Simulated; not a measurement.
## 1T-IrO2 monolayer in a perpendicular field

Aim: how the 1T-IrO2 monolayer screens a field along its normal, and what the field does to its bands. A positive field points along +c.

Main program and level: unnamed code; plane-wave DFT, PBE-D3(BJ), built-in PAW.

## Step 1: The starting structure

The cell holds 3 atoms: 2 O and 1 Ir. Cell: a = 2.810 Å, b = 2.810 Å, c = 35.361 Å, α = 90.0°, β = 90.0°, γ = 120.0°. Vacuum lies along c.

## Step 2: Relaxation

The starting cell is a guess, so the in-plane lattice and the atoms are relaxed first, with the slab cut off from its images along the normal.

Contents of input.yaml:

```yaml
crystal:
  lattice:
    - [2.809607, 0.0, 0.0]
    - [-1.4048035, 2.4331910367, 0.0]
    - [0.0, 0.0, 35.3608367219]
  atoms:
    - { symbol: O, position: [0.6666666667, 0.3333333333, 0.4694459051] }
    - { symbol: Ir, position: [0.0, 0.0, 0.5], spin: 1.0 }
    - { symbol: O, position: [0.3333333333, 0.6666666667, 0.5305540949] }
  periodic: [true, true, false]
magnetization:
  spin_polarized: true
kpoints:
  mp_grid: { grid: [12, 12, 1] }
hamiltonian:
  xc: pbe
  dispersion: d3bj
scf:
  occupations: { method: fermi_dirac, width: 0.05 }
  convergence: { dr2_threshold: 1.0e-09 }
relax:
  f_tol: 0.004
  max_steps: 90
  cell: {}
output:
  write_potential: true
  write_density: true
  volumetric_format: npy
```

The run is started by

```console
$ dft run input.yaml --threads 2 --pin off --max-ram 3072MiB --backend cpu --events-out ev --progress --plain --runs-dir out
```

Numbers of over 12 decimals in the logs are rounded to 6 here.

The log of the run:

```text
Warning: relax.cell: scf.convergence.dr2_threshold = 1e-9 eV is looser than the 2.02859027821e-10 eV advised for a relaxation that steers and ends on the stress (1e-10 eV for each atom of the cell: 3, times the square of relax.cell.stress_2d_tol = 0.05 N/m over 12.2 Å (the atoms' height at the walk's start and 5 Å past either face), 4.112e-2 GPa, over a crystal's default 0.05). What an SCF threshold leaves in a stress goes as its square root, and in the free energy as the threshold itself, and one threshold admits the most on a small cell: [figures from the program's tests cut] Set scf.convergence.dr2_threshold to 2.02859027821e-10 eV or tighter. [rest of the remark cut]
Engine: dft, aarch64-unknown-linux-gnu
Pseudopotentials: kind: paw
Pseudopotential: O, paw, valence charge 6, recommended cutoff 420 eV (normal), O.paw
Pseudopotential: Ir, paw, valence charge 17, recommended cutoff 420 eV (normal), Ir.paw
Functional definition: PBE
  parameter kappa = 0.804
  parameter beta = 0.066725
  exchange = pbe_x(kappa = kappa, mu = beta*pi^2/3)
  correlation = pbe_c(beta = beta)
Crystal: 3 atoms, lattice volume = 241.738 Å³
Basis set: ecut = 420 eV, 4763 PW (Γ), exchange–correlation on 40×40×480 points (8 copies of the dense FFT grid, shifted against one another)
Bands: 19, of which v1, the nominal top of the filled ones, is band 15 counted from 1 (14 counted from 0)
Symmetry: 12 space group operations
Space group: P-3m1 (ITA 164), of the structure as read, at distance tolerance 6.2e-5 Å
Magnetic group: BNS 164.85 (UNI 1315), of the structure as read, at distance tolerance 6.2e-5 Å
k-points: 19 of 144
Non-local potential: O, projectors of the file, l = 0: 2, l = 1: 2, l = 2: 1
Non-local potential: Ir, projectors of the file, l = 0: 3, l = 1: 2, l = 2: 2, l = 3: 1
PAW form: soft (Blöchl's): semilocal exchange-correlation on the pseudo side does not see the compensation charge
PAW one-centre angular grid: O, 110 points (default); XC on 64 Gauss nodes
PAW one-centre angular grid: Ir, 590 points (default); XC on 64 Gauss nodes
Initial density: superposition of atomic densities (neutral atoms: chi_scale 0, normalization atom)
Starting moments: Σ|m| = 1 μB on 1 of 3 sites
Initial wavefunctions: pseudopotential atomic-orbital guess
Functional: x = pbe(κ = 0.804, μ = 0.219515), c = pbe(β = 0.066725)
SCF iter   1: F=—  HF=-13067.941547 eV  |F-HF|=—  |Δ(HF+E_count)|=         —  Δρ=3.41e-2 (↑3.41e-2 ↓2.96e-2)  dr2=8.32e0  dr2_m=4.79e-2  M=0.946 μB ∫|m|=0.946 μB  β_m=0.30  ethr=3.10e-3  ⟨swp⟩=13.6  Hψ=6538  notcnv=0
Mixer restart at iter 1: flushing history
preconditioner: auto → LDOS  [metal: Δε(μ)=0.012 eV  Ē_g=13.966 eV  σ=0.050 eV  W_gap=0.06  n_scr=20 (ndim 8)  ℏωp=10.9 eV  f_vac=0.846  D(μ)=1.59/eV (n_scr^D=12)]
spin=Collinear: LDOS preconditioning applied to the charge; magnetization (m = ρ↑ − ρ↓) channel mixes plain (no charge-response kernel on spin).
SCF iter   2: F=—  HF=-13066.886725 eV  |F-HF|=—  |Δ(HF+E_count)|=    1.05e0  Δρ=2.19e-2 (↑2.19e-2 ↓1.81e-2)  dr2=3.57e0  dr2_m=3.07e-2  M=0.988 μB ∫|m|=0.988 μB  β_m=0.55  ethr=3.10e-3  ⟨swp⟩=3.6  Hψ=1833  notcnv=0
SCF iter   3: F=—  HF=-13066.105042 eV  |F-HF|=—  |Δ(HF+E_count)|=   7.82e-1  Δρ=4.51e-3 (↑3.11e-3 ↓4.51e-3)  dr2=2.48e-2  dr2_m=1.51e-2  M=0.999 μB ∫|m|=1.002 μB  β_m=0.67  ethr=3.10e-3  ⟨swp⟩=4.5  Hψ=1823  notcnv=0
SCF iter   4: F=—  HF=-13066.152151 eV  |F-HF|=—  |Δ(HF+E_count)|=         —  Δρ=2.03e-3 (↑1.02e-3 ↓2.03e-3)  dr2=2.26e-3  dr2_m=4.32e-3  M=0.991 μB ∫|m|=0.995 μB  β_m=0.67  ethr=8.55e-5  ⟨swp⟩=6.1  Hψ=2569  notcnv=0
SCF iter   5: F=—  HF=-13066.154064 eV  |F-HF|=—  |Δ(HF+E_count)|=   1.91e-3  Δρ=7.10e-4 (↑4.22e-4 ↓7.10e-4)  dr2=1.72e-4  dr2_m=6.32e-4  M=0.991 μB ∫|m|=0.995 μB  β_m=0.83  ethr=7.80e-6  ⟨swp⟩=4.5  Hψ=1881  notcnv=0
SCF iter   6: F=—  HF=-13066.154484 eV  |F-HF|=—  |Δ(HF+E_count)|=   4.20e-4  Δρ=1.39e-4 (↑1.39e-4 ↓6.73e-5)  dr2=6.94e-5  dr2_m=8.56e-6  M=0.991 μB ∫|m|=0.996 μB  β_m=0.80  ethr=5.93e-7  ⟨swp⟩=3.9  Hψ=2116  notcnv=0
SCF iter   7: F=—  HF=-13066.154514 eV  |F-HF|=—  |Δ(HF+E_count)|=   3.00e-5  Δρ=6.36e-5 (↑6.36e-5 ↓4.66e-5)  dr2=2.42e-5  dr2_m=4.43e-7  M=0.991 μB ∫|m|=0.996 μB  β_m=0.69  ethr=2.39e-7  ⟨swp⟩=3.4  Hψ=1647  notcnv=0
SCF iter   8: F=—  HF=-13066.154512 eV  |F-HF|=—  |Δ(HF+E_count)|=   1.98e-6  Δρ=2.75e-5 (↑2.75e-5 ↓2.60e-5)  dr2=6.68e-6  dr2_m=4.75e-8  M=0.991 μB ∫|m|=0.996 μB  β_m=0.70  ethr=8.34e-8  ⟨swp⟩=3.2  Hψ=1396  notcnv=0
SCF iter   9: F=—  HF=-13066.154514 eV  |F-HF|=—  |Δ(HF+E_count)|=   1.86e-6  Δρ=6.61e-6 (↑5.09e-6 ↓6.61e-6)  dr2=2.01e-7  dr2_m=7.78e-9  M=0.991 μB ∫|m|=0.996 μB  β_m=0.67  ethr=2.30e-8  ⟨swp⟩=3.7  Hψ=1641  notcnv=0
SCF iter  10: F=—  HF=-13066.154514 eV  |F-HF|=—  |Δ(HF+E_count)|=   2.96e-7  Δρ=1.31e-6 (↑1.31e-6 ↓1.14e-6)  dr2=5.65e-9  dr2_m=9.20e-10  M=0.991 μB ∫|m|=0.996 μB  β_m=0.75  ethr=6.94e-10  ⟨swp⟩=3.5  Hψ=1748  notcnv=0
SCF iter  11: F=—  HF=-13066.154515 eV  |F-HF|=—  |Δ(HF+E_count)|=   7.31e-8  Δρ=3.40e-7 (↑2.98e-7 ↓3.40e-7)  dr2=4.63e-10  dr2_m=1.03e-10  M=0.991 μB ∫|m|=0.996 μB  β_m=0.76  ethr=1.95e-11  ⟨swp⟩=3.6  Hψ=1731  notcnv=0
SCF iter  12: F=-13066.154515 eV  HF=-13066.154515 eV  |F-HF|=5.86e-10  |Δ(HF+E_count)|=   2.60e-8  Δρ=9.07e-8 (↑9.07e-8 ↓7.79e-8)  dr2=3.28e-11  dr2_m=2.43e-12  M=0.991 μB ∫|m|=0.996 μB  ethr=1.60e-12  ⟨swp⟩=8.8  Hψ=6246  notcnv=0
SCF 1 converged in 12 iterations: F = -13066.154515 eV  dr2 = 3.28e-11
  greatest PAW one-centre occupation: 1.000 electrons in one spin orbital (limit 2), on the Ir atom at site 1 (counted from 0), in its partial waves of l = 1
relax step   1: F+E_penalty+E_count = -13066.15451458 eV  Δ(F+E_penalty+E_count) = +0.000e0 eV  max|allowed force component| = 2.279e0 eV/Å  Δτ_max = 0.0000 Å  P = +27.894 N/m  Ω = 241.738 Å³  fix = [c, alpha, beta]  reactions: c +0.000 N/m  (12 SCF iters, accepted)
Crystal: 3 atoms, lattice volume = 265.950 Å³
Basis set: ecut = 420 eV, 5111 PW (Γ), exchange–correlation on 40×40×480 points (8 copies of the dense FFT grid, shifted against one another)
Initial density: handed on by an earlier stage of this run
Starting moments: Σ|m| = 1 μB on 1 of 3 sites; this step starts from the density that it was given
Initial wavefunctions: those handed on with the density
iter 1 solved again at ethr=3.28e-4 eV; its pass at ethr=3.10e-3 eV (dr2=9.51e-2 eV) is discarded
SCF iter   1: F=—  HF=-13066.759423 eV  |F-HF|=—  |Δ(HF+E_count)|=         —  Δρ=3.66e-3 (↑3.61e-3 ↓3.66e-3)  dr2=9.52e-2  dr2_m=2.33e-3  M=0.973 μB ∫|m|=0.980 μB  β_m=0.30  ethr=3.28e-4  ⟨swp⟩=3.0  Hψ=6334  notcnv=0
[...]
relax step   8: F+E_penalty+E_count = -13067.27236042 eV  Δ(F+E_penalty+E_count) = -1.145e-1 eV  max|allowed force component| = 9.162e-3 eV/Å  Δτ_max = 0.0000 Å  P = +2.393 N/m  Ω = 294.133 Å³  fix = [c, alpha, beta]  reactions: c +0.000 N/m  stress off target by 2.39e0 N/m on what of the cell is left free  SCF on the basis re-selected at this cell (its energy is not comparable with the rows above)  (7 SCF iters)
relax step   9: F+E_penalty+E_count = -13067.28275136 eV  Δ(F+E_penalty+E_count) = -1.039e-2 eV  max|allowed force component| = 3.652e-2 eV/Å  Δτ_max = 0.0151 Å  P = +0.450 N/m  Ω = 299.325 Å³  energy of the carried Pulay correction = -2.975e-3 eV  fix = [c, alpha, beta]  reactions: c +0.000 N/m  (11 SCF iters, accepted)
relax step  10: F+E_penalty+E_count = -13067.28265574 eV  Δ(F+E_penalty+E_count) = +9.562e-5 eV  max|allowed force component| = 3.434e-4 eV/Å  Δτ_max = 0.0086 Å  P = +0.007 N/m  Ω = 301.106 Å³  energy of the carried Pulay correction = -4.098e-3 eV  fix = [c, alpha, beta]  reactions: c +0.000 N/m  (9 SCF iters, accepted)
iter 1 solved again at ethr=9.91e-8 eV; its pass at ethr=3.10e-3 eV (dr2=2.87e-5 eV) is discarded
SCF iter   1: F=—  HF=-13067.285397 eV  |F-HF|=—  |Δ(HF+E_count)|=         —  Δρ=5.39e-5 (↑5.39e-5 ↓5.39e-5)  dr2=4.68e-6  dr2_m=5.73e-12  M=0.000 μB ∫|m|=0.000 μB  β_m=0.65  ethr=9.91e-8  ⟨swp⟩=6.8  Hψ=9594  notcnv=0
preconditioner: auto → LDOS  [metal: Δε(μ)=0.009 eV  Ē_g=11.948 eV  σ=0.050 eV  W_gap=0.05  n_scr=18 (ndim 8)  ℏωp=9.8 eV  f_vac=0.861  D(μ)=3.41/eV (n_scr^D=16)]
spin=Collinear: LDOS preconditioning applied to the charge; magnetization (m = ρ↑ − ρ↓) channel mixes plain (no charge-response kernel on spin).
SCF iter   2: F=—  HF=-13067.286471 eV  |F-HF|=—  |Δ(HF+E_count)|=   1.07e-3  Δρ=1.77e-5 (↑1.77e-5 ↓1.77e-5)  dr2=4.11e-7  dr2_m=1.86e-12  M=0.000 μB ∫|m|=0.000 μB  β_m=0.58  ethr=1.61e-8  ⟨swp⟩=3.1  Hψ=1566  notcnv=0
SCF iter   3: F=—  HF=-13067.286770 eV  |F-HF|=—  |Δ(HF+E_count)|=   2.99e-4  Δρ=4.14e-6 (↑4.14e-6 ↓4.14e-6)  dr2=3.95e-8  dr2_m=4.81e-13  M=0.000 μB ∫|m|=0.000 μB  β_m=0.73  ethr=1.42e-9  ⟨swp⟩=3.6  Hψ=1828  notcnv=0
SCF iter   4: F=—  HF=-13067.286805 eV  |F-HF|=—  |Δ(HF+E_count)|=   3.48e-5  Δρ=6.11e-7 (↑6.11e-7 ↓6.11e-7)  dr2=1.94e-9  dr2_m=1.38e-13  M=0.000 μB ∫|m|=0.000 μB  β_m=0.76  ethr=1.36e-10  ⟨swp⟩=4.0  Hψ=1688  notcnv=0
iter 5 met the thresholds in force, and the SCF goes on: an eigenvalue changes by 1.78 meV, over its tolerance of 0.05 meV (output.eigenvalues, Limitations)
SCF iter   5: F=-13067.286806 eV  HF=-13067.286806 eV  |F-HF|=1.79e-7  |Δ(HF+E_count)|=   1.45e-6  Δρ=2.22e-7 (↑2.21e-7 ↓2.22e-7)  dr2=4.81e-10  dr2_m=2.85e-14  M=0.000 μB ∫|m|=0.000 μB  β_m=0.88  ethr=3.45e-12  ⟨swp⟩=17.8  Hψ=6989  notcnv=0
SCF iter   6: F=-13067.286806 eV  HF=-13067.286806 eV  |F-HF|=5.38e-10  |Δ(HF+E_count)|=   1.79e-7  Δρ=4.60e-8 (↑4.60e-8 ↓4.37e-8)  dr2=1.97e-11  dr2_m=1.88e-14  M=0.000 μB ∫|m|=0.000 μB  ethr=1.66e-12  ⟨swp⟩=10.6  Hψ=5422  notcnv=0
the starting moments were not kept: the SCF closed with an absolute magnetisation of 1.6e-6 μB, where they sum to 1 μB in size (1 site). That is at most 0.1 of that sum. Measured as dr2_m measures the in/out step, that magnetisation stands 8.6e-13 eV from none, at or under the dr2_threshold of 1.0e-9 eV: it is no larger than a step whose dr2_m would equal this threshold.
SCF 11 converged in 6 iterations: F = -13067.286806 eV  dr2 = 1.97e-11
relax step  11: F+E_penalty+E_count = -13067.28680643 eV  Δ(F+E_penalty+E_count) = -4.151e-3 eV  max|allowed force component| = 8.267e-4 eV/Å  Δτ_max = 0.0000 Å  P = +0.031 N/m  Ω = 301.106 Å³  fix = [c, alpha, beta]  reactions: c +0.000 N/m  stress off target by 3.09e-2 N/m on what of the cell is left free  SCF on the basis re-selected at this cell (its energy is not comparable with the rows above)  (6 SCF iters)
basis re-selected at this cell: Δ(F+E_penalty+E_count) = -4.151e-3 eV, ΔP = +0.024 N/m vs the last step (what re-selecting the basis moved, of the pressure what is left beyond the Pulay correction that the steps carried, after the strain that the cell walked since its last selection, with what the two solves' SCF thresholds leave and, on support functions, any second-order correction that the steps lacked; it is no m [...]
WARN: The output density's exchange-correlation potential varies sharply where the density is thin. Do not read a vacuum level from v_tot or v_xc, or from such a field of the output density. On a cell that repeats whose density bears no net charge and no dipole along the vacuum's axis use v_es (v_loc + v_h of the components); under efield.dipole_correction with no amplitude use v_es + v_field, which holds any externa [...]
SCF converged after 6 iterations
an eigenvalue changed by more than its tolerance at an iteration that met the thresholds in force, so the SCF went on 1 time: the last check found none over its tolerance
Magnetization: 0.0000 μB (14.5000 up, 14.5000 down)
Absolute magnetization: 0.0000 μB (∫|ρ↑−ρ↓|, with the PAW one-centre terms)
Spin contamination: 0.0000 ħ² per cell (⟨S²⟩ above its minimum at these occupations)
Per-site moments (μB) at R_I (Å): [(2.737818047117952e-7, 0.833790), (7.488234714353323e-7, 0.833790), (2.737818047468361e-7, 0.833790)]
Free energy (F): -13067.286806 eV
Harris-Foulkes:  -13067.286806 eV  (|F-HF|=5.38e-10)
Internal energy: -13067.260825 eV  (E = F + TS)
E sigma→0 (E₀):  -13067.273816 eV
Entropy (-TS):   -0.025982 eV (-8.661 meV/atom)
Fermi energy:    -6.323437 eV
--- Per-component energies (eV) ---
  E_band       = -810.605403
  E_kinetic    = 968.886318
  E_local      = -73488.724422  (includes V_loc(G=0)·N_el)
  E_nonlocal   = 169.695620
  E_hartree    = 36162.774201
  E_xc         = -412.232066
  E_vxc        = -483.957883  (∫ρ·V_xc dr)
  E_paw        = -9538.704968  (= ΣΔE_a)
  E_vpaw       = -302.058624  (= ΣTr[D̂ρ^β])
  E_aug_tail   = 0.004943  (compensation charges beyond the density's cutoff)
  E_ewald      = 33071.417326
  E_disp       = -0.377777  (pairwise vdW)
  E_smearing   = -0.025982  (= −TS)
  E_closure    = -0.000000  (closes the sum)
  Σ components = -13067.286806   (vs F -13067.286806, Δ=0.00e0)
--- Forces (eV/Å), atoms counted from 1 ---
  atom   1  O      0.00000000     0.00000000    -0.00082667
  atom   2  Ir     0.00000000     0.00000000     0.00000000
  atom   3  O     -0.00000000    -0.00000000     0.00082667
  max |Σ_I F_I| component: 2.17e-19 eV/Å
--- 2D stress c σ (N/m, compression-positive) ---
        0.030856      -0.000000       0.000000
       -0.000000       0.030856      -0.000000
        0.000000      -0.000000       0.000000
  P = ½ c Tr σ = 0.0309 N/m
--- Band table (eV; the first three rows and the last of 38) ---
  k-point 0 ↑: bands = [... 11 lower, -9.2644, -8.2646, -8.2646, -5.8382, -1.9328, -1.9328, -1.6667, -0.5200]
  k-point 1 ↑: bands = [... 11 lower, -9.2723, -7.9104, -7.9067, -5.8022, -2.2717, -2.0171, -1.4388, -0.3332]
  k-point 2 ↑: bands = [... 11 lower, -9.1321, -7.4830, -7.3898, -5.8287, -2.9449, -2.2157, -0.7962, 0.1025]
  k-point 18 ↓: bands = [... 11 lower, -9.9168, -8.0590, -6.3609, -6.3609, -3.3648, -3.3648, 4.1276, 4.2550]
  the weakly bound empty levels are not read free of the cell's end (no_gap_told)
--- Relaxed structure (9 steps of the walk, 8 accepted, 2 SCFs on fresh bases) ---
  F+E_penalty+E_count = -13067.28680643 eV   max|allowed force component| = 8.267e-4 eV/Å   (the final SCF, on the basis selected at the relaxed cell)
  cell:  # Å, volume = 301.1055 Å³
    - [3.135688, 0.0, 0]
    - [-1.567844, 2.715585, 0]
    - [0, 0, 35.3608367219]
  atoms:
    - { symbol: O, position: [0.666667, 0.333333, 0.474577] }
    - { symbol: Ir, position: [0, 0, 0.500000] }
    - { symbol: O, position: [0.333333, 0.666667, 0.525423] }
```

Run time: 81 s. Hardware: 2 threads of Arm Neoverse V1, shared host; peak memory 0.64 GiB; 2.6 min of CPU time.

The steps of the relaxation:

```csv
step,energy less that of the first step (eV),largest force component (eV/Å),volume (Å³)
1,0.0000,2.2790,241.74
2,-0.7131,0.0519,265.95
3,-0.9574,0.7557,288.88
4,-0.9422,0.0260,306.31
5,-1.0009,0.1460,295.21
6,-1.0029,0.0317,294.64
7,-1.0033,0.0014,294.13
8*,-1.1178,0.0092,294.13
9,-1.1282,0.0365,299.32
10,-1.1281,0.0003,301.11
11*,-1.1323,0.0008,301.11
```

Relaxation steps marked * repeat the geometry before them on a plane-wave basis chosen anew for their cell, so energy and pressure can jump there. Relaxation step 4 was tried and not accepted.

Forces are held to the 12 operations that the run works with; a distortion that breaks them can't arise in this run.

```csv
cell as run,before,after,change
a (Å),2.810,3.136,+11.6 %
b (Å),2.810,3.136,+11.6 %
```

The atoms that moved most (Å, along periodic axes as changes of fractional coordinates times the final cell, across vacuum about the mean position):

```csv
atom,dx,dy,dz,length
O1,0.000,0.000,0.181,0.181
O3,0.000,0.000,-0.181,0.181
```

The relaxed structure:

```cif
data_structure
_symmetry_space_group_name_H-M 'P 1'
_symmetry_Int_Tables_number 1
_cell_length_a 3.1357
_cell_length_b 3.1357
_cell_length_c 35.3608
_cell_angle_alpha 90.000
_cell_angle_beta 90.000
_cell_angle_gamma 120.000
_cell_volume 301.11
loop_
_atom_site_label
_atom_site_type_symbol
_atom_site_fract_x
_atom_site_fract_y
_atom_site_fract_z
_atom_site_occupancy
O1 O 0.66667 0.33333 0.47458 1
Ir2 Ir 0.00000 0.00000 0.50000 1
O3 O 0.33333 0.66667 0.52542 1
```

This step gave:

| Quantity | Value |
| --- | --- |
| energy at zero smearing | -13067.2738 eV |

The lattice constant a goes from 2.810 to 3.136 Å.

(Continued in part 2 of 2.)

[Logs are printed without paths, hosts, clocks, repeated set-up lines and the standing remarks that a program may print on its own settings, such as how far it seeks lower states.]

[Hosts, paths, dates, database ids (printed as entryN), source tags and the programs' standing remarks are cut or masked in the printed files.]

[Maps of the electrostatic potential energy from the program leave out the sawtooth potential of an applied field or a dipole correction, so their vacuum need not be flat; planar profiles and work functions include it.]
